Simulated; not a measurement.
# Honeycomb GeSe monolayer in a perpendicular field, part 2 of 2

Wanted: the out-of-plane response of the honeycomb GeSe monolayer. A positive field points along +c.

Plane-wave DFT, PBE-D3(BJ), built-in PAW.

So far. Step 2 (Relaxing the slab): The lattice constant a goes from 3.670 to 3.628 Å.

## (3) Atoms held, field 0

A sawtooth potential applies the field, turning back in the middle of the vacuum. With the dipole correction the typed value is the field outside the slab. The induced dipole is small, so the SCF threshold is tight.

The cell differs from the one that the last finished run ended in (c 33.950 → 19.455 Å).

Contents of input.yaml:

```yaml
crystal:
  lattice:
    - [3.6280438696, 0.0, 0.0]
    - [-1.8140219348, 3.1419781571, 0.0]
    - [0.0, 0.0, 19.4549795483]
  atoms:
    - { symbol: Se, position: [0.6666666667, 0.3333333333, 0.4626065002] }
    - { symbol: Ge, position: [0.3333333333, 0.6666666667, 0.5373934998] }
kpoints:
  mp_grid: { grid: [18, 18, 1] }
  band_path:
    path: [[0, 0, 0], [0.5, 0, 0], [0.33333333, 0.33333333, 0], [0, 0, 0]]
    npoints: 16
hamiltonian:
  xc: pbe
  dispersion: d3bj
scf:
  occupations: { method: fermi_dirac, width: 0.02585 }
  convergence: { dr2_threshold: 1.0e-10 }
efield:
  axis: 3
  dipole_correction: true
  ramp_position: 0.97
  ramp_width: 0.06
  amplitude: 0
output:
  dos: { projected: true, e_range: [-6, 5] }
  write_potential: true
  write_density: true
  volumetric_format: npy
  elf: true
```

Started as:

```sh
$ dft run input.yaml --threads 2 --pin off --max-ram 3072MiB --backend cpu --events-out ev --progress --plain --runs-dir out
```

Numbers of over 12 decimals in the logs are rounded to 6 here.

Output:

```text
[...]
Crystal: 2 atoms, lattice volume = 221.772 Å³
Basis set: ecut = 420 eV, 4277 PW (Γ)
Bands: 19, of which v1, the nominal top of the filled ones, is band 15 counted from 1 (14 counted from 0)
Symmetry: 6 space group operations
[...]
k-points: 37 of 324 (time reversal used)
[...]
SCF iter   1: F=—  HF=-9764.819777 eV  |F-HF|=—  |Δ(HF+E_count)|=         —  Δρ=9.45e-4  dr2=5.91e-3  ethr=1.77e-3  p=0.063 e·Å  D=5.12e-2 V/Å  ΔV_dip=-1.00 eV  dr2_dipole=2.46e-3  V_vac-E_F(+/−)=4.28/5.28 eV  ⟨swp⟩=7.3  Hψ=3920  notcnv=0
efield: sawtooth ramp at fractional position 0.9700 (set: `efield.ramp_position`, or a place that a band, a saddle search or an elastic batch's reference lends), width 0.0600; the density the first Hamiltonian is built on has a dipole p = 0.063 e·Å; the dipole correction subtracts the counter field D = 5.12e-2 V/Å, which shifts the + side's vacuum level by -1.00 eV against the − side's; the planar-averaged density in the ramp window peaks in size at 1.8e-5 e/Å³
[...]
SCF iter   2: F=—  HF=-9764.823388 eV  |F-HF|=—  |Δ(HF+E_count)|=   3.61e-3  Δρ=1.34e-3  dr2=2.78e-2  ethr=1.97e-5  p=0.024 e·Å  D=1.95e-2 V/Å  ΔV_dip=-0.38 eV  dr2_dipole=4.07e-3  V_vac-E_F(+/−)=4.55/4.93 eV  ⟨swp⟩=3.9  Hψ=1561  notcnv=0
[...]
SCF iter   9: F=-9764.820190 eV  HF=-9764.820190 eV  |F-HF|=3.64e-11  |Δ(HF+E_count)|=   2.03e-9  Δρ=1.09e-7  dr2=2.68e-11  ethr=1.00e-12  p=0.026 e·Å  D=2.15e-2 V/Å  ΔV_dip=-0.42 eV  dr2_dipole=6.30e-13  V_vac-E_F(+/−)=4.46/4.87 eV  ⟨swp⟩=5.0  Hψ=2065  notcnv=0
SCF 1 converged in 9 iterations: F = -9764.820190 eV  dr2 = 2.68e-11
[...]
NSCF: frozen V_eff on 49 k-points
efield: sawtooth ramp at fractional position 0.9700 (kept from the solve that this one continues, or follows in the run), width 0.0600; the density the first Hamiltonian is built on has a dipole p = 0.026 e·Å; the dipole correction subtracts the counter field D = 2.15e-2 V/Å, which shifts the + side's vacuum level by -0.42 eV against the − side's; the planar-averaged density in the ramp window peaks in size at 1.4e-5 e/Å³
WARN: The output density's exchange-correlation potential varies sharply where the density is thin. Do not read a vacuum level from v_tot or v_xc, or from such a field of the output density. On a cell that repeats whose density bears no net charge and no dipole along the vacuum's axis use v_es (v_loc + v_h of the components); under efield.dipole_correction with no amplitude use v_es + v_field, which holds any externa [...]
SCF converged after 9 iterations
Free energy (F): -9764.820190 eV
[...]
Internal energy: -9764.820190 eV  (E = F + TS)
E sigma→0 (E₀):  -9764.820190 eV
Fermi energy:    -1.839973 eV
Dipole field:    D = 0.021519 V/Å  (p = 0.026373 e·Å, saw-weighted, corrected)
Work function:   Φ+ = 4.4556 eV   Φ− = 4.8743 eV
Levels:          The Fermi level and band energies are counted from a zero that moves with the ramp; work functions are not
[...]
--- Band table (eV; the first three rows and the last of 37) ---
  k-point 0: bands = [... 11 lower, -9.3827, -3.3068, -2.9812, -2.9812, -0.3251, 1.7428, 1.7428, 2.3058]
  k-point 1: bands = [... 11 lower, -9.3700, -3.4255, -3.1575, -3.0450, -0.0844, 1.6043, 1.8010, 2.3637]
  k-point 2: bands = [... 11 lower, -9.3386, -4.0451, -3.2171, -3.1647, 0.2386, 1.4267, 1.9451, 2.5362]
  k-point 36: bands = [... 11 lower, -10.1806, -6.6831, -5.0714, -3.9164, -0.4880, 1.6039, 2.3486, 5.6068]
```

Elapsed: 6.6 s, on 2 threads of Intel Xeon Platinum 8559C (Emerald Rapids), shared host; peak memory 0.56 GiB.

Reading the cycles: dr2 is the Hartree energy of the density residual (eV), the measure of convergence; HF is the Harris–Foulkes estimate of the energy, which meets the free energy F at convergence.

Numbers from this step:

```
gap on the k-mesh                  : 2.289 eV
dipole along the normal            : 0.02637 e·Å
gap along the path                 : 2.287 eV
smallest direct gap along the path : 2.549 eV
step between the vacuum levels     : -0.4187 eV
ionisation energy, upper face      : 5.597 eV
electron affinity, upper face      : 3.310 eV
ionisation energy, lower face      : 6.015 eV
gap, the smaller of path and mesh  : 2.287 eV
```

Running mean over a fixed 2.7 Å (it still follows the layers) of the planar mean; the ramp of the sawtooth is left out. Table of electron's electrostatic potential energy less the Fermi level by z:

z (Å), electron's electrostatic potential energy less the Fermi level (eV) and a bar from the least value:
```
     2.88       4.87 ##############################
     3.31       4.87 ##############################
     3.60       4.87 ##############################
     4.04       4.87 ##############################
     4.32       4.87 ##############################
     4.76       4.87 ##############################
     5.04       4.87 ##############################
     5.48       4.86 ##############################
     5.91       4.84 ##############################
     6.20       4.79 ##############################
     6.63       4.59 #############################
     6.92       4.18 ############################
     7.35       3.07 ########################
     7.64       2.18 ######################
     8.07       0.73 #################
     8.50      -0.91 ############
     8.79      -2.07 #########
     9.22      -3.88 ###
     9.51      -4.78 #
     9.94      -4.95 
    10.23      -4.44 ##
    10.66      -3.28 #####
    10.95      -2.34 ########
    11.38      -0.72 #############
    11.82       1.11 ###################
    12.11       2.33 ######################
    12.54       3.65 ##########################
    12.83       4.08 ############################
    13.26       4.33 ############################
    13.55       4.40 #############################
    13.98       4.44 #############################
    14.41       4.45 #############################
    14.70       4.45 #############################
    15.13       4.45 #############################
    15.42       4.46 #############################
    15.85       4.46 #############################
    16.14       4.46 #############################
    16.57       4.46 #############################
```

The density of states has structure finer than the step of the table below, so its rows give means over 0.2 eV, whole bins alone (the curve runs from -6 to 3.13 eV). Peaks (eV: height): -4.18: 6.27, -3.33: 3.08, -2.03: 5.25, -1.23: 10.7, 1.75: 4.29, 1.99: 3.50.

Density of states against energy, zero at the Fermi level of the run, which the smearing sets inside the gap; means over each step:

| energy (eV) | density of states (states/eV a cell) |
| --- | --- |
| -5.0 | 0 |
| -4.8 | 0.259 |
| -4.6 | 0.502 |
| -4.4 | 0.639 |
| -4.2 | 4.20 |
| -4.0 | 1.78 |
| -3.8 | 0.724 |
| -3.6 | 1.16 |
| -3.4 | 2.07 |
| -3.2 | 1.32 |
| -3.0 | 1.04 |
| -2.8 | 1.18 |
| -2.6 | 1.34 |
| -2.4 | 0.876 |
| -2.2 | 0.923 |
| -2.0 | 3.14 |
| -1.8 | 1.98 |
| -1.6 | 1.77 |
| -1.4 | 2.28 |
| -1.2 | 3.46 |
| -1.0 | 0 |
| -0.8 | 0 |
| -0.6 | 0 |
| -0.4 | 0 |
| -0.2 | 0 |
| 0.0 | 0 |
| 0.2 | 0 |
| 0.4 | 0 |
| 0.6 | 0 |
| 0.8 | 0 |
| 1.0 | 0 |
| 1.2 | 0.704 |
| 1.4 | 1.89 |
| 1.6 | 2.26 |
| 1.8 | 2.81 |
| 2.0 | 1.88 |
| 2.2 | 0.373 |
| 2.4 | 0 |
| 2.6 | 0.0941 |
| 2.8 | 0.851 |
| 3.0 | 2.11 |

Projected DOS per atom over height of the atomic layer and energy from the Fermi level. Layers: Se Ge from below.

Ten even steps from '_' (0.00 states/eV) to '@' (1.75 states/eV), each cell a mean:
```
::**
____
::--
++%%
::==
____
____
____
____
____
##++
++==
**++
==..
==..
**::
--..
@@++
....
____
____
____
```
Columns: height of the atomic layer (Å) from 9 to 10.5; rows upwards: energy from the Fermi level (eV) from -5.96 to 3.13.

Electronic bands along the path, in eV, zero at the Fermi level of the run, which the smearing sets inside the gap:

| point | band 12 | band 13 | band 14 | band 15 | band 16 | band 17 | band 18 | band 19 |
| --- | --- | --- | --- | --- | --- | --- | --- | --- |
| Γ | -7.54 | -1.47 | -1.14 | -1.14 | 1.51 | 3.58 | 3.58 | 4.15 |
| halfway | -7.52 | -3.84 | -2.00 | -1.25 | 1.39 | 3.64 | 4.09 | 5.02 |
| M | -8.42 | -4.08 | -2.61 | -2.17 | 1.36 | 2.65 | 4.03 | 5.67 |
| halfway | -8.36 | -4.29 | -3.31 | -2.04 | 1.76 | 3.36 | 3.47 | 6.25 |
| K | -8.34 | -4.84 | -3.23 | -2.08 | 1.35 | 3.44 | 4.19 | 7.45 |
| halfway | -7.59 | -3.87 | -2.87 | -1.22 | 2.03 | 3.24 | 4.01 | 5.38 |
| Γ | -7.54 | -1.47 | -1.14 | -1.14 | 1.51 | 3.58 | 3.58 | 4.15 |

The electronic bands as a text plot (rows in eV, shown from -8.4 to 4.1 only):

```
    3.9 |+ +++++++++++++++++++++++   ++            ++++++++++++ +
    3.4 |++++++++   ++++          +++++++++++       +++++++++++++
    2.8 |               ++++++++++           +++++++
    2.3 |    ++                                       +++++++
    1.8 | +++  ++++            +++++++       +++++++++       +++
    1.3 |+         ++++++++++++       +++++++                   +
    0.7 |
    0.2 |
   -0.3 |
   -0.8 |
   -1.4 |***************                        *****************
   -1.9 |  **   *****   *****  *****************         *   **
   -2.4 |    **      **********                       *** ***
   -2.9 |      *               ***                  **   *
   -3.4 |       ***               ************** ***  ***
   -4.0 |          ***   **********            *******
   -4.5 |             ***          ****     ***
   -5.0 |                              *****
   -5.5 |
   -6.1 |
   -6.6 |
   -7.1 |
   -7.6 |***************                         ****************
   -8.2 |               *************************
         Γ                   M           K                      Γ
```

Valence density in the ca plane at fractional y = 0.333, with atoms of Se within 0.2 Å of it. It is the smooth field of the valence electrons, not physical close to the nuclei.

Values in e/Å³, 5 rows by 16 columns, each cell a mean:
```
 0  0  0  0  0  0  0  2  0  0  0  0  0  0  0  0
 0  0  0  0  0  0  1 17  1  0  0  0  0  0  0  0
 0  0  0  0  0  0  0  3  0  0  0  0  0  0  0  0
 0  0  0  0  0  0  0  0  0  0  0  0  0  0  0  0
 0  0  0  0  0  0  0  0  0  0  0  0  0  0  0  0
```
Columns run along c (16.0 Å, from fractional 0.09 to 0.91 of the cell), rows up along a (3.6 Å). Atoms in or near the plane, at fractional coordinates: Se at (0.46, 0.67).

ELF in the ca plane at fractional y = 0.333, with atoms of Se within 0.2 Å of it. It is the smooth field of the valence electrons, not physical close to the nuclei.

Ten even steps from '0' (0.00) to '9' (0.87), each cell a mean:
```
00000000000000136888887643321100000000000000
00000000000001368998678631000000000000000000
00000000000001479996247641000000000000000000
00000000000001369997457641000000000000000000
00000000000000257999888642211000000000000000
00000000000000024677776544543210000000000000
00000000000000000123344345776420000000000000
00000000000000000001123345787521000000000000
00000000000000001345655445665310000000000000
```
Columns run along c (16.0 Å, from fractional 0.09 to 0.91 of the cell), rows up along a (3.6 Å). Atoms in or near the plane, at fractional coordinates: Se at (0.46, 0.67).

Electrostatic potential energy in the ca plane at fractional y = 0.333, with atoms of Se within 0.2 Å of it. With pseudopotentials it is smooth inside the atoms' cores, unlike the true potential.

Values in eV, 5 rows by 16 columns, each cell a mean:
```
  3   3   3   3   3   3  -4 -14  -5   0   2   3   3   3   3   3
  3   3   3   3   3   3  -9 -11  -9   1   2   3   3   3   3   3
  3   3   3   3   3   3  -5 -15  -6   0   2   3   3   3   3   3
  3   3   3   3   3   3   2  -1  -5  -3   2   3   3   3   3   3
  3   3   3   3   3   3   2  -1  -5  -3   2   3   3   3   3   3
```
Columns run along c (16.0 Å, from fractional 0.09 to 0.91 of the cell; values clipped at the 3rd and 97th percentile), rows up along a (3.6 Å). Atoms in or near the plane, at fractional coordinates: Se at (0.46, 0.67).

The gap is 2.29 eV, with the valence edge 5.60 eV and the conduction edge 3.31 eV under the upper vacuum level.

## (4) Single point, field 0.1 V/Å

Edit input.yaml of step 3 so:

```diff
@@ -24,5 +24,4 @@
   ramp_width: 0.06
-  amplitude: 0
+  amplitude: 0.1
 output:
-  dos: { projected: true, e_range: [-6, 5] }
   write_potential: true
@@ -30,2 +29 @@
   volumetric_format: npy
-  elf: true
```

Output:

```text
[...]
Crystal: 2 atoms, lattice volume = 221.772 Å³
Basis set: ecut = 420 eV, 4277 PW (Γ)
Bands: 19, of which v1, the nominal top of the filled ones, is band 15 counted from 1 (14 counted from 0)
Symmetry: 6 space group operations
[...]
k-points: 37 of 324 (time reversal used)
[...]
--- Band table (eV; the first three rows and the last of 37) ---
  k-point 0: bands = [... 11 lower, -9.3740, -3.2993, -2.9752, -2.9752, -0.3073, 1.7517, 1.7517, 2.3456]
  k-point 1: bands = [... 11 lower, -9.3613, -3.4226, -3.1463, -3.0390, -0.0659, 1.6087, 1.8100, 2.4127]
  k-point 2: bands = [... 11 lower, -9.3298, -4.0418, -3.2111, -3.1532, 0.2583, 1.4305, 1.9542, 2.5748]
  k-point 36: bands = [... 11 lower, -10.1724, -6.6769, -5.0694, -3.9047, -0.4773, 1.6180, 2.3632, 5.6159]
[key lines of the parts left out:]
SCF converged after 11 iterations
Free energy (F): -9764.824087 eV
Fermi energy:    -1.830101 eV
Dipole field:    D = 0.042076 V/Å  (p = 0.051568 e·Å, saw-weighted, corrected)
```

It took 7.2 s on 2 threads; peak memory 0.54 GiB; 14 s of CPU time.

The dipole is 0.0516 e·Å, 0.0252 e·Å from its value without field, and the gap 2.292 eV.

## (5) Atoms held, field -0.1 V/Å

Edit input.yaml of step 4 so:

```diff
@@ -24,3 +24,3 @@
   ramp_width: 0.06
-  amplitude: 0.1
+  amplitude: -0.1
 output:
```

Output:

```text
[...]
Crystal: 2 atoms, lattice volume = 221.772 Å³
Basis set: ecut = 420 eV, 4277 PW (Γ)
Bands: 19, of which v1, the nominal top of the filled ones, is band 15 counted from 1 (14 counted from 0)
Symmetry: 6 space group operations
[...]
k-points: 37 of 324 (time reversal used)
[...]
--- Band table (eV; the first three rows and the last of 37) ---
  k-point 0: bands = [... 11 lower, -9.3928, -3.3161, -2.9886, -2.9886, -0.3454, 1.7325, 1.7325, 2.0245]
  k-point 1: bands = [... 11 lower, -9.3801, -3.4299, -3.1703, -3.0524, -0.1057, 1.5967, 1.7907, 2.0814]
  k-point 2: bands = [... 11 lower, -9.3487, -4.0499, -3.2246, -3.1778, 0.2159, 1.4165, 1.9347, 2.2556]
  k-point 36: bands = [... 11 lower, -10.1903, -6.6906, -5.0749, -3.9293, -0.5001, 1.5882, 2.3322, 5.5827]
[key lines of the parts left out:]
SCF converged after 11 iterations
Free energy (F): -9764.818814 eV
Fermi energy:    -1.851277 eV
Dipole field:    D = 0.000925 V/Å  (p = 0.001134 e·Å, saw-weighted, corrected)
```

Elapsed: 7.1 s, on 2 threads; peak memory 0.54 GiB.

The dipole is 0.00113 e·Å, -0.0252 e·Å from its value without field, and the gap 2.282 eV.

## (6) Response, atoms held

This step: plane-wave DFT, PBE-D3(BJ), built-in PAW; response to a field along the normal, atoms held.

The dipoles give the slope, and the difference of two potentials shows where the field is screened.

Numbers from this step:

* equivalent conductor thickness p/(ε₀AE): 4.003 Å
* distance between the outer atoms: 1.455 Å

Dipole of the cell against applied field:

| applied field (V/Å) | dipole of the cell (e·Å) |
| --- | --- |
| -0.1000 | 0.00113 |
| 0.0000 | 0.0264 |
| 0.1000 | 0.0516 |

Local field over the applied field, running mean. From the potentials at -0.1 and 0.1 V/Å; running mean over 2.5 Å. Table of local field over applied field by z:

| z (Å) | local field over applied field |
| --- | --- |
| 4.04 | 0.999 |
| 4.47 | 0.998 |
| 4.76 | 0.997 |
| 5.19 | 0.992 |
| 5.62 | 0.981 |
| 6.05 | 0.957 |
| 6.34 | 0.926 |
| 6.77 | 0.849 |
| 7.21 | 0.728 |
| 7.64 | 0.580 |
| 7.93 | 0.474 |
| 8.36 | 0.316 |
| 8.79 | 0.178 |
| 9.08 | 0.109 |
| 9.51 | 0.0499 |
| 9.94 | 0.0400 |
| 10.38 | 0.0802 |
| 10.66 | 0.138 |
| 11.10 | 0.261 |
| 11.53 | 0.406 |
| 11.82 | 0.506 |
| 12.25 | 0.655 |
| 12.68 | 0.790 |
| 13.11 | 0.887 |
| 13.40 | 0.929 |
| 13.83 | 0.967 |
| 14.27 | 0.985 |
| 14.70 | 0.993 |
| 14.99 | 0.996 |
| 15.42 | 0.999 |

Electrons, planar mean, per unit field. Induced electron density against z:

| z (Å) | induced electron density (e/Å³ per V/Å) |
| --- | --- |
| 4.04 | 2.7e-6 |
| 4.47 | 7.1e-6 |
| 4.76 | 1.4e-5 |
| 5.19 | 3.5e-5 |
| 5.62 | 8.7e-5 |
| 6.05 | 2.1e-4 |
| 6.34 | 3.7e-4 |
| 6.77 | 8.1e-4 |
| 7.21 | 0.00169 |
| 7.64 | 0.00296 |
| 7.93 | 0.00352 |
| 8.36 | 0.00253 |
| 8.79 | 0.00132 |
| 9.08 | 9.3e-4 |
| 9.51 | 3.0e-4 |
| 9.94 | -5.7e-4 |
| 10.38 | -7.8e-4 |
| 10.66 | -5.9e-4 |
| 11.10 | -0.00170 |
| 11.53 | -0.00331 |
| 11.82 | -0.00320 |
| 12.25 | -0.00218 |
| 12.68 | -0.00120 |
| 13.11 | -6.0e-4 |
| 13.40 | -3.6e-4 |
| 13.83 | -1.7e-4 |
| 14.27 | -7.2e-5 |
| 14.70 | -3.0e-5 |
| 14.99 | -1.7e-5 |
| 15.42 | -6.7e-6 |

The smaller of the gaps on the path and on the k-mesh, counted as 0 under 0.03 eV. Table of gap by applied field:

| applied field (V/Å) | gap (eV) |
| --- | --- |
| -0.1000 | 2.28 |
| 0.0000 | 2.29 |
| 0.1000 | 2.29 |

By hand: between -0.1 and 0.1 V/Å the dipole changes by 0.05043 e·Å, a slope of 0.2522 e·Å²/V. A perfect conductor of thickness t has p = ε₀AEt, so t = 180.95 × 0.2522 / 11.399 = 4.00 Å (e/ε₀ = 180.95 V·Å, A in Å²).

The induced dipole is that of a conductor 4.00 Å thick.

## (7) Summary of results

- gap without field: 2.29 eV
- ionisation energy, upper face: 5.60 eV
- electron affinity, upper face: 3.31 eV
- step between the vacuum levels: -0.419 eV
- equivalent conductor thickness, atoms held: 4.00 Å

**Reading.** The induced dipole equals that of a perfect conductor 4.00 Å thick, while the outer atoms lie 1.45 Å apart; an out-of-plane ε follows only once a thickness t is chosen, by 1 − 1/ε = 4.00 Å / t. The two faces differ: the vacuum level above lies 0.42 eV lower than the one below. The gap stays within 0.01 eV of 2.29 eV over the fields run, up to 0.1 V/Å in size. Semilocal functionals give gaps that are too small, and excitons are not included. Spin-orbit coupling is left out.

[Logs are printed without paths, hosts, clocks, repeated set-up lines and the standing remarks that a program may print on its own settings, such as how far it seeks lower states.]

[Hosts, paths, dates, database ids (printed as entryN), source tags and the programs' standing remarks are cut or masked in the printed files.]

[Maps of the electrostatic potential energy from the program leave out the sawtooth potential of an applied field or a dipole correction, so their vacuum need not be flat; planar profiles and work functions include it.]

[The density of states shown here was stored with 400 of the rows of the run's finer table, so its peaks can read low, often by over a quarter, or be missed, and its means over a window can be off by a tenth or more.]
